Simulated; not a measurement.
Rows from a G0W0 calculation on MoS2/Hf2CO2 (heterobilayer) (G0W0 on PBEsol, plane waves, PAW; 6×6×1 mesh, 144 empty bands, screening to 30 eV), in eV. Spin-orbit coupling is left out.

```tsv
row	k	band	start	Σx	Σc at the solution	Vxc
A	Γ	v1	-5.490	-20.120	2.452	-18.006
B	(0.000, -0.500, 0.000)	v2	-6.618	-19.965	2.824	-17.413
C	(0.000, -0.500, 0.000)	c1	-4.702	-13.195	-2.955	-17.079
D	Γ	c1	-3.250	-12.603	-3.872	-17.713
E	(0.000, -0.500, 0.000)	c2	-3.784	-16.461	-3.878	-21.766
F	(0.000, -0.500, 0.000)	v1	-6.591	-18.128	1.776	-16.695
```

Question: Give the quasiparticle energies and the shift of each level.

The quasiparticle equation reads E = start + Σx + Σc(E) − Vxc.

```tsv
row	E (eV)	shift (eV)
A	-5.153	+0.338
B	-6.346	+0.272
C	-3.773	+0.929
D	-2.013	+1.237
E	-2.357	+1.427
F	-6.248	+0.343
```

Limits: not at the basis limit; coarse mesh for a sheet; no spin-orbit coupling.

Measured cost of this study's runs, whether or not they are used above (cutoff 420 eV), all on 4 threads of Arm Neoverse V1, shared host:

| run | level | formula | atoms | k-mesh | empty bands | screening cutoff | frequencies | runs | wall time |
| --- | --- | --- | --- | --- | --- | --- | --- | --- | --- |
| cell relaxation | PBEsol-D3(BJ) | MoS2; Hf2CO2; Hf2MoCS2O2 | 3 to 8 | 9×9×1 | – | – | – | 3 | 7.8 s to 1.8 min each |
| SCF and bands | PBEsol | MoS2; Hf2CO2; Hf2MoCS2O2 | 3 to 8 | 6×6×1 to 9×9×1 | – | – | – | 3 | 4.4 to 22 s each |
| G0W0 | PBEsol | MoS2; Hf2CO2; Hf2MoCS2O2 | 3 to 8 | 3×3×1 to 6×6×1 | 92 to 563 | 30 eV to 100 eV | contour deformation | 7 | 15 s to 5.9 min each |
| SCF and bands | HSE06 | MoS2; Hf2CO2; Hf2MoCS2O2 | 3 to 8 | 6×6×1 | – | – | – | 3 | 34 s to 2.9 min each |
| SCF and bands | PBEsol, spin-orbit | MoS2; Hf2CO2; Hf2MoCS2O2 | 3 to 8 | 6×6×1 to 9×9×1 | – | – | – | 3 | 16 s to 2.5 min each |
| SCF | PBEsol | Hf2MoCS2O2 | 8 | 12×12×1 | – | – | – | 1 | 19 s |

[Paths, hosts, dates, memory and timing lines, banners, echoed tables and standing remarks are left out of the program output.]

[Logs are printed without paths, hosts, clocks, repeated set-up lines and the standing remarks that a program may print on its own settings, such as how far it seeks lower states.]

[Runs of the session that timed out or met a known fault of the program may be left out.]

[Cells called generated may have been cut or substituted from an entry of the Crystallography Open Database or the Materials Project.]

[Hosts, paths, dates, database ids (printed as entryN), source tags and the programs' standing remarks are cut or masked in the printed files.]
